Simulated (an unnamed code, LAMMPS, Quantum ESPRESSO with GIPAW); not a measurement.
# A simulated 23Na 3Q-MAS spectrum of Si4Al6Ca2Na4O21

The model is an aluminosilicate glass of 37 atoms, Si4Al6Ca2Na4O21, relaxed by DFT; shifts by GIPAW (PBE, against aqueous Na+), field gradients by PAW. The triple-quantum MAS spectrum is simulated at 11.7 T (131.8 MHz, spin 3/2), sheared, with both axes in ppm so that δ_F1 = δ_iso − (10/17) δ_QIS and the centre of gravity δ_F2 = δ_iso + δ_QIS.

```csv
ridge,atoms,δ_F1 (ppm),δ_F2 (ppm)
1,1,38.19,-50.44
2,1,20.83,-41.87
3,1,18.15,-5.81
4,1,6.60,-5.03
```

Q: What are the isotropic shift and the quadrupolar product behind each ridge?

δ_iso = (17 δ_F1 + 10 δ_F2) / 27 and δ_QIS = (17/27)(δ_F2 − δ_F1) = −25000 (P_Q/ν0)² ppm, with P_Q = |C_Q| (1 + η²/3)^½.

```csv
ridge,δ_iso (ppm),P_Q (MHz),surroundings in the model,mean bond (Å),bridge angle (°)
1,5.4,6.23,Na[4],2.511,-
2,-2.4,5.24,Na[4],2.498,-
3,9.3,3.24,Na[7],2.604,-
4,2.3,2.26,Na[5],2.539,-
```

The last columns come from the model and can't be read from the spectrum alone. By surroundings the 23Na shifts are Na[7]: 9.3; Na[5]: 2.3; Na[4]: -2.4 to 5.4 ppm. A cell this small, quenched at 20 K/ps, samples local units but gives no reliable shares of them. Strain and the lack of motion tend to raise the couplings of tetrahedral and modifier sites above measured ones. The response used a single k-point, (¼, ¼, ¼). In tests on three oxide cells of about 25 atoms that left errors of 1 to 3.5 ppm on Si and Al, under 1 ppm on B, Li and H and 5 to 12 ppm on O (r.m.s., against a shifted 2×2×2 mesh); other nuclei were not tested. Spans missed by up to 10 ppm on Si and Al and by tens of ppm on O, so none are given for anions. The reference line of 23Na has a scatter of 2.9 ppm.

Wall times in the study that this comes from, which may hold more runs than are used here (PBE, Na4Ca2Al6Si4O21, 37 atoms), on shared hosts:

| program | run | k-mesh | cutoff | hardware | wall time |
| --- | --- | --- | --- | --- | --- |
| unnamed code | SCF and fields at the nuclei | 2×2×2 | 420 eV | 4 threads of Arm Neoverse V1 | 21 s |

Each time is that of one step. Some steps read the files of earlier runs, which need not all be listed here.

[Logs are printed without paths, hosts, clocks, repeated set-up lines and the standing remarks that a program may print on its own settings, such as how far it seeks lower states.]

[Hosts, paths, dates, database ids (printed as entryN), source tags and the programs' standing remarks are cut or masked in the printed files.]

[Where a shifted k mesh is named, it is that of the shielding runs; field gradients and relaxations by the unnamed code can have run on the unshifted mesh.]

[This study's Quantum ESPRESSO runs used a patched development version (8.0dev).]
